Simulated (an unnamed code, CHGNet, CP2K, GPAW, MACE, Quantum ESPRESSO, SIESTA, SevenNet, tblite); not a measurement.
## Codes compared on the unslipped end of a generalised stacking fault on (110) of a KCl-RbCl solid solution (80 atoms)

Aim: run the unslipped end of a generalised stacking fault on (110) of a KCl-RbCl solid solution (80 atoms) in several programs and set results side by side. A plane-wave run serves as the reference.

Calculated with the unnamed code; Kohn-Sham DFT, PBE, PAW, plane waves.

**1. The structure**

The cell holds 80 atoms: 13 Rb, 40 Cl and 27 K. Its edges and angles: a = 7.339 Å, b = 10.379 Å, c = 26.049 Å, α = 90.0°, β = 90.0°, γ = 90.0°. CsCl-type KCl lattice (a = 3.6697 Å, the value set for the mixture), cell with z along [110], 2 x 2 x 5 periods; the third cell vector is tilted by 0.000 of [001] and lengthened by 0.1 Å, so the stacking has no slip; displaced by a Gaussian of 0.01 Å; 13 of 40 K sites given to Rb at random (lattice constant by Vegard's rule between KCl and RbCl). Then every atom was moved at random, 0.03 Å r.m.s. a Cartesian component. The structure's axis is c.

**2. Plane-wave reference**

The PAW files are the set soft_2.

File input.yaml:

```yaml
crystal:
  lattice:
    - [7.3394, 0.0, 0.0]
    - [0.0, 10.37948, 0.0]
    - [0.0, 0.0, 26.0487]
  atoms:
    - { symbol: Rb, position: [0.00891, 0.00144, 0.99525] }
    - { symbol: Cl, position: [0.25029, 0.00235, 0.09832] }
    - { symbol: K, position: [0.49689, 0.00234, 0.99422] }
    - { symbol: Cl, position: [0.75422, 0.99896, 0.10024] }
    [... 70 atom lines left out ...]
    - { symbol: K, position: [0.50183, 0.25705, 0.89651] }
    - { symbol: Cl, position: [0.74995, 0.24926, 0.9957] }
    - { symbol: K, position: [0.99608, 0.75138, 0.89555] }
    - { symbol: Cl, position: [0.25071, 0.752, 0.99531] }
    - { symbol: Rb, position: [0.50573, 0.74768, 0.89505] }
    - { symbol: Cl, position: [0.75102, 0.74888, 0.99293] }
kpoints:
  mp_grid: { grid: [1, 1, 1] }
hamiltonian:
  xc: pbe
scf:
  occupations: { method: fermi_dirac, width: 0.05 }
output:
  forces: true
  eigenvalues: true
  populations: true
  stress: true
```

The run is started by

```console
dft run input.yaml --threads 4 --pin off --max-ram 8192MiB --backend cpu --events-out ev --progress --plain --runs-dir out
```

Numbers of over 12 decimals in the logs are rounded to 6 here.

What it wrote:

```text
[...]
Pseudopotentials: kind: paw
Pseudopotential: Rb, paw, valence charge 9, recommended cutoff 420 eV (normal), Rb.paw
Pseudopotential: Cl, paw, valence charge 7, recommended cutoff 420 eV (normal), Cl.paw
Pseudopotential: K, paw, valence charge 9, recommended cutoff 420 eV (normal), K.paw
[... 5 lines on functional and potentials left out ...]
Crystal: 80 atoms, lattice volume = 1984.368 Å³
Basis set: ecut = 420 eV, 38785 PW (Γ), exchange–correlation on 100×144×360 points (8 copies of the dense FFT grid, shifted against one another)
Bands: 400, of which v1, the nominal top of the filled ones, is band 320 counted from 1 (319 counted from 0)
Symmetry: 1 space group operations
Space group: P1 (ITA 1), of the structure as read, at distance tolerance 1.3e-4 Å
k-points: 1
[... 7 lines on functional and potentials left out ...]
Initial density: superposition of atomic densities (neutral atoms: chi_scale 0, normalization atom), corrected by the library's trained network
Initial wavefunctions: pseudopotential atomic-orbital guess
[...]
SCF iter   1: F=—  HF=-127318.134085 eV  |F-HF|=—  |Δ(HF+E_count)|=         —  Δρ=1.82e-3  dr2=7.25e-2  ethr=1.77e-3  ⟨swp⟩=12.0  Hψ=2313  notcnv=0  defer=26
preconditioner: auto → Resta (q_TF=auto, 2.259 Å⁻¹)  ε∞=2.9  [insulator: Δε(μ)=5.518 eV  Ē_g=14.160 eV  σ=0.050 eV  W_gap=1.00  n_scr=404 (ndim 8)  ℏωp=19.7 eV  f_vac=0.001  D(μ)=0.00/eV (n_scr^D=0)  ε∞_Penn≈2.9]
[...]
SCF iter   6: F=—  HF=-127318.092212 eV  |F-HF|=—  |Δ(HF+E_count)|=   6.90e-4  Δρ=4.04e-6  dr2=3.52e-7  ethr=6.81e-10  ⟨swp⟩=2.0  Hψ=716  notcnv=0  defer=47
SCF iter   7: F=-127318.092212 eV  HF=-127318.092212 eV  |F-HF|=1.35e-8  |Δ(HF+E_count)|=   3.94e-7  Δρ=1.05e-6  dr2=2.25e-8  ethr=1.56e-11  ⟨swp⟩=14.0  Hψ=2191  notcnv=0
SCF 1 converged in 7 iterations: F = -127318.092212 eV  dr2 = 2.25e-8
[...]
SCF converged after 7 iterations
Free energy (F): -127318.092212 eV
Harris-Foulkes:  -127318.092212 eV  (|F-HF|=1.35e-8)
Internal energy: -127318.092212 eV  (E = F + TS)
E sigma→0 (E₀):  -127318.092212 eV
Fermi energy:    6.533250 eV
--- Per-component energies (eV) ---
[...]
Σ components = -127318.092212   (vs F -127318.092212, Δ=0.00e0)
--- Forces (eV/Å), atoms counted from 1 ---
  atom   1  Rb    -0.20221582    -0.04777716     0.10984500
  atom   2  Cl    -0.07121370    -0.19112945    -0.07213409
  atom   3  K      0.12007521    -0.01779734     0.08799470
  atom   4  Cl     0.06928151    -0.17694281    -0.23998315
[...]
atom  80  Cl    -0.00337287    -0.05746490     0.40248266
  max |Σ_I F_I| component: 5.23e-5 eV/Å
--- Stress (GPa, compression-positive) ---
        7.128671       0.003730       0.022531
        0.003730       4.875099      -0.006854
        0.022531      -0.006854       4.488465
  P = ⅓ Tr σ = 5.4974 GPa (54.974 kbar)
--- Band table (eV) ---
  k-point 0: bands = ["-24.3068", "-24.2859", "-24.2716", "-24.2428", [... 384 levels ...], "12.0944", "12.1139", "12.1281", "12.1717", "12.2164", "12.2381", "12.2466", "12.2631", "12.2850", "12.3003", "12.3063", "12.3405"]
--- Löwdin populations: 80 sites ---
  site symbol       q [e]
     0     Rb      8.1668
     1     Cl      7.7229
     2      K      8.2403
[...]
79     Cl      7.7229
  spilling = 0.004267 (of n_electrons = 640.000000)
```

Elapsed: 34 s, on 4 threads of Arm Neoverse V1, shared host; peak memory 2.4 GiB.

The column dr2 measures how far the density is from self-consistency, as an energy; F and HF (Harris–Foulkes) agree once it is small.

Read from the output:

| Quantity | Value |
| --- | --- |
| free energy | -127318.0922 eV |
| free energy per atom | -1591.4762 eV/atom |
| SCF cycles | 7 |
| pressure | 5.497 GPa |
| r.m.s. force component | 0.1321 eV/Å |
| longest force | 0.5322 eV/Å |
| Fermi energy | 6.533 eV |
| gap (highest filled to lowest empty level) | 5.507 eV |
| spilling of the projection | 0.004267 |

Length of the force by element:

```
element  coordination  atoms  mean length of the force (eV/Å)  spread   least   most
     Cl           all     40                            0.251  0.0983  0.0689  0.532
      K           all     27                            0.147  0.0655  0.0486  0.280
     Rb           all     13                            0.198  0.0708  0.0746  0.329
```

Löwdin charges by element (they lack the spilled electrons, 0.034 e an atom on average):

```
element  coordination  atoms  mean charge (e)  spread   least    most
     Cl           all     40           -0.722  5.0e-4  -0.724  -0.721
      K           all     27            0.774  0.0107   0.754   0.787
     Rb           all     13            0.824  0.0092   0.806   0.834
```

The levels nearest the highest filled one (over half full), pooled over k-points and spins:

```
level less the highest filled one (eV)  occupation
                                -0.106           2
                               -0.0838           2
                               -0.0775           2
                               -0.0732           2
                               -0.0579           2
                                     0           2
                                  5.51           0
                                  5.98           0
                                  6.08           0
                                  6.15           0
                                  6.17           0
                                  6.19           0
```

The run ends at a pressure of 5.50 GPa, with forces up to 0.53 eV/Å.

**3. Structure statistics**

Density 3.00 g/cm³, 24.80 Å³ an atom.

Pair distribution functions g(r), in bins of 0.2 Å:

```
r (Å)  total  Cl-Cl   Cl-K  Cl-Rb   K-K  K-Rb  Rb-Rb
 3.00   0.47   0.00   1.08   0.64  0.00  0.00   0.00
 3.20   7.16   0.00  14.16  14.70  0.00  0.00   0.00
 3.40   0.18   0.00   0.40   0.27  0.00  0.00   0.00
 3.60   3.19   6.44   0.00   0.00  6.05  7.08   4.23
 3.80   1.20   2.33   0.00   0.00  2.46  2.25   3.37
 4.00   0.00   0.00   0.00   0.00  0.00  0.00   0.00
 4.20   0.00   0.00   0.00   0.00  0.00  0.00   0.00
 4.40   0.00   0.00   0.00   0.00  0.00  0.00   0.00
 4.60   0.00   0.00   0.00   0.00  0.00  0.00   0.00
 4.80   0.00   0.00   0.00   0.00  0.00  0.00   0.00
 5.00   0.12   0.19   0.00   0.00  0.17  0.44   0.00
 5.20   4.08   8.30   0.00   0.00  7.79  8.10   8.65
 5.40   0.19   0.28   0.00   0.00  0.76  0.32   0.00
 5.60   0.00   0.00   0.00   0.00  0.00  0.00   0.00
 5.80   0.00   0.00   0.00   0.00  0.00  0.00   0.00
 6.00   3.72   0.00   7.12   8.03  0.00  0.00   0.00
 6.20   2.93   0.40   5.63   4.75  0.77  0.69   0.00
 6.40   1.65   3.41   0.00   0.00  2.65  4.05   1.83
 6.60   0.04   0.09   0.00   0.00  0.00  0.16   0.00
 6.80   0.00   0.00   0.00   0.00  0.00  0.00   0.00
 7.00   0.00   0.00   0.00   0.00  0.00  0.00   0.00
 7.20   0.13   0.22   0.00   0.00  0.21  0.26   0.70
 7.40   0.97   1.97   0.00   0.00  2.37  1.08   3.30
 7.60   0.00   0.00   0.00   0.00  0.04  0.00   0.00
 7.80   0.09   0.00   0.19   0.15  0.00  0.00   0.00
```

Bonds by pair of elements; cutoffs follow the first minimum of g(r), held within bounds set by covalent radii, and pairs that aren't listed don't count as bonded:

```
pair A-B  cutoff (Å)  bonds  mean length (Å)  spread (Å)  shortest (Å)  B about A  A about B
    Cl-K        3.68    216             3.18       0.054          3.07        5.4          8
   Cl-Rb        3.77    104             3.18       0.049          3.05        2.6          8
```

How many atoms have how many bonded neighbours:

```
element  mean   8
     Cl     8  40
      K     8  27
     Rb     8  13
```

**4. What was run beside it**

The programs:
- CP2K 2026.2: Gaussian basis with GTH pseudopotentials and a plane-wave density; labels give functional, basis (MOLOPT sets; SR short-range, UZH the newer set with its own potentials), grid cutoff/relative cutoff and solver (OT: orbital transformation; TRS4, TC2, SIGN: linear-scaling purification with its sparsity filter), or its built-in tight binding.
- GPAW 26.7.0: PAW with atomic orbitals (LCAO), plane waves or a real-space grid of spacing h.
- MACE: machine-learned potential, published weights.
- Quantum ESPRESSO 7.5: plane waves; labels (QE) give functional, pseudopotential set and cutoffs of waves/density.
- SIESTA 5.4.2: numerical atomic orbitals, whose automatically made sets are far from complete, with PseudoDojo norm-conserving potentials that we converted to its format (checked against plane waves on the same files for H, C, O, Si, Ge and Ca alone); labels give functional, basis size, energy shift and mesh cutoff.
- SevenNet: machine-learned potential, published weights.
- tblite 0.8.0: extended tight binding, driven from Python.

All use the same cell and atoms; the electronic-structure runs use the same k-mesh, and an electronic temperature of 580 K (0.05 eV) where levels are smeared.

Differences are against the plane-wave reference, forces as r.m.s. over components; share is that over the reference's r.m.s. force, slope the least-squares factor from reference forces to these. Total energies of different programs have different zeros and aren't compared.

```
                                                          run  Δ force, r.m.s. (meV/Å)  share (%)  slope  Δ pressure (GPa)  Δ gap (eV)  cores  CPU time  memory (GiB)
                                                    reference                        -          -      -                 -           -      4   2.2 min           2.4
      CP2K PBE+D3, DZVP-MOLOPT-SR, 600/50 Ry, diagonalisation                     9.01       6.82  1.056            -0.277      0.0081      2         -             -
CP2K PBE, DZVP-MOLOPT-SR, 300/50 Ry, diagonalisation (coarse)                     11.0       8.31  1.079             0.266      0.0081      2         -             -
CP2K PBE, DZVP-MOLOPT-SR, 420/50 Ry, diagonalisation (coarse)                     10.8       8.20  1.078             0.266      0.0081      2         -             -
         CP2K PBE, DZVP-MOLOPT-SR, 600/50 Ry, diagonalisation                     10.8       8.21  1.079             0.266      0.0081      2         -             -
              CP2K PBE, TZV2P-UZH, 600/50 Ry, diagonalisation                     8.85       6.70  1.059             0.175     -0.0161      2         -             -
                                  GPAW PBE, LCAO dzp, h 0.2 Å                     33.2       25.1  1.065                 -      -0.195      1         -             -
            GPAW PBE, LCAO dzp, h 0.2 Å, other mixer settings                     33.1       25.0  1.063                 -      -0.194      1         -             -
                    GPAW PBE, LCAO szp(dzp), h 0.2 Å (coarse)                     69.1       52.3  1.121                 -      -0.454      1         -             -
                                  MACE MPA-0 medium potential                     12.8       9.72  1.053            -0.725           -      1         -             -
                                  QE PBE, gbrv-1.5, 40/200 Ry                     1.14      0.861  0.999            -0.566     -0.0014      4         -             -
                     QE PBE, sssp-1.3.0-efficiency, 45/360 Ry                     1.19      0.903  1.006            -0.111     -0.0012      4         -             -
                  SIESTA PBE, DZP, shift 0.01 Ry, mesh 300 Ry                     32.9       24.9  0.966            -0.831      -0.155      2         -             -
                                         SevenNet 0 potential                     16.0       12.1  1.083           -0.0074           -      1         -             -
                                              tblite GFN1-xTB                      164        124  0.837             -4.38           -      1         -             -
```

Rows marked coarse were listed beforehand as settings not expected to be converged; some can still land near the reference.

CPU time is summed over cores on a shared host, where runs went side by side, so it is rough.

Mean charges by element (e), by run and scheme:

```
                                                    run     scheme     Rb     Cl      K
                                              reference     Löwdin  +0.82  -0.72  +0.77
CP2K PBE+D3, DZVP-MOLOPT-SR, 600/50 Ry, diagonalisation   Mulliken  +0.47  -0.52  +0.55
CP2K PBE+D3, DZVP-MOLOPT-SR, 600/50 Ry, diagonalisation  Hirshfeld  +0.24  -0.23  +0.23
   CP2K PBE, DZVP-MOLOPT-SR, 420/50 Ry, diagonalisation   Mulliken  +0.47  -0.52  +0.55
   CP2K PBE, DZVP-MOLOPT-SR, 420/50 Ry, diagonalisation  Hirshfeld  +0.24  -0.23  +0.23
   CP2K PBE, DZVP-MOLOPT-SR, 600/50 Ry, diagonalisation   Mulliken  +0.47  -0.52  +0.55
   CP2K PBE, DZVP-MOLOPT-SR, 600/50 Ry, diagonalisation  Hirshfeld  +0.24  -0.23  +0.23
        CP2K PBE, TZV2P-UZH, 600/50 Ry, diagonalisation   Mulliken  +0.65  -0.77  +0.82
        CP2K PBE, TZV2P-UZH, 600/50 Ry, diagonalisation  Hirshfeld  +0.25  -0.24  +0.24
            SIESTA PBE, DZP, shift 0.01 Ry, mesh 300 Ry  Hirshfeld  +0.24  -0.22  +0.22
                                        tblite GFN1-xTB   Mulliken  +0.76  -0.68  +0.65
```

The reference's Löwdin charges lack the electrons that the projection spills, 0.034 e an atom on average.

Within one program, basis, potentials and functional, energies share a zero. Each run against its twin at the usual cutoff or grid and solver:

```
                                                 run                                        twin  Δ energy (meV/atom)  Δ force, r.m.s. (meV/Å)
CP2K PBE, DZVP-MOLOPT-SR, 300/50 Ry, diagonalisation  DZVP-MOLOPT-SR, 600/50 Ry, diagonalisation              -0.0083                     1.28
CP2K PBE, DZVP-MOLOPT-SR, 420/50 Ry, diagonalisation  DZVP-MOLOPT-SR, 600/50 Ry, diagonalisation               -0.005                     0.63
   GPAW PBE, LCAO dzp, h 0.2 Å, other mixer settings                           LCAO dzp, h 0.2 Å              -1.0e-4                     0.95
```

**5. What came out**

```yaml
reference_r_m_s_force_component: 0.132 eV/Å
nearest_in_forces: QE PBE, gbrv-1.5, 40/200 Ry, 0.86 %
farthest_in_forces: tblite GFN1-xTB, 124 %
```

PBE on plane waves or a grid with other potentials, cutoffs or grids, coarse settings apart, differs from the reference by 0.86 % (QE PBE, gbrv-1.5, 40/200 Ry) to 0.90 % (QE PBE, sssp-1.3.0-efficiency, 45/360 Ry) of the r.m.s. force; this holds the reference's own error, so differences of a few per cent don't tell which side is nearer the exact PBE result (QE's 40 Ry are 544 eV, against the reference's 420 eV). The PBE runs in local orbitals, coarse settings apart, differ by 6.7 % (CP2K PBE, TZV2P-UZH, 600/50 Ry, diagonalisation) to 25 % (GPAW PBE, LCAO dzp, h 0.2 Å); basis, grid and potentials can all enter. Tight binding differs by 124 % (tblite GFN1-xTB); it is another model, with fitted parameters of its own, and the xTB methods hold dispersion. Machine-learned potentials differ by 9.7 % (MACE MPA-0 medium potential) to 12 % (SevenNet 0 potential); they were trained on other programs' data. Rows with another functional or a dispersion term differ by 6.8 % (CP2K PBE+D3, DZVP-MOLOPT-SR, 600/50 Ry, diagonalisation), which mixes the change of model with differences of basis and potentials. Runs with settings chosen to be coarse differ by 8.2 % (CP2K PBE, DZVP-MOLOPT-SR, 420/50 Ry, diagonalisation) to 52 % (GPAW PBE, LCAO szp(dzp), h 0.2 Å), their programs' other errors included. tblite GFN1-xTB: at 124 %, too far off to be of use; its pressure misses by -4.4 GPa. At the same functional, gaps differ from the reference's 5.51 eV by between -0.45 and +0.01 eV. These are spacings on the run's k-points, which needn't hold the band edges. Charges hang on model, scheme and program or settings: among these rows the mean for K runs from +0.22 to +0.82 e. In the reference: filled and empty levels are parted by 5.51 eV at Γ alone; the mesh holds the band edges only if they fold onto it, so the gap at this level can be narrower or closed, while semilocal functionals tend to narrow gaps against experiment. In the reference: mean Löwdin charges: Cl -0.72, K +0.77, Rb +0.82 e (they miss 0.43 % of the electrons, so they add up to more than the cell's charge). Periodic xTB results under one method name differ between programs and library versions. Machine-learned potentials mimic data converged in k, so the reference's own k-point error enters their differences. The host structure and its lattice constant were typed by rule, without a check against the phase diagram. The reference's pressure of 5.5 GPa says that the cell would expand at this level of theory. The electronic-structure runs sample only Γ, in a cell whose shortest periodic width is 7 Å.

[Also dropped from logs without a mark: logging warnings of Python, and SIESTA's first energy breakdown and zero terms.]

[Logs are printed without paths, hosts, clocks, repeated set-up lines and the standing remarks that a program may print on its own settings, such as how far it seeks lower states.]

[Hosts, paths, dates, database ids (printed as entryN), source tags and the programs' standing remarks are cut or masked in the printed files.]
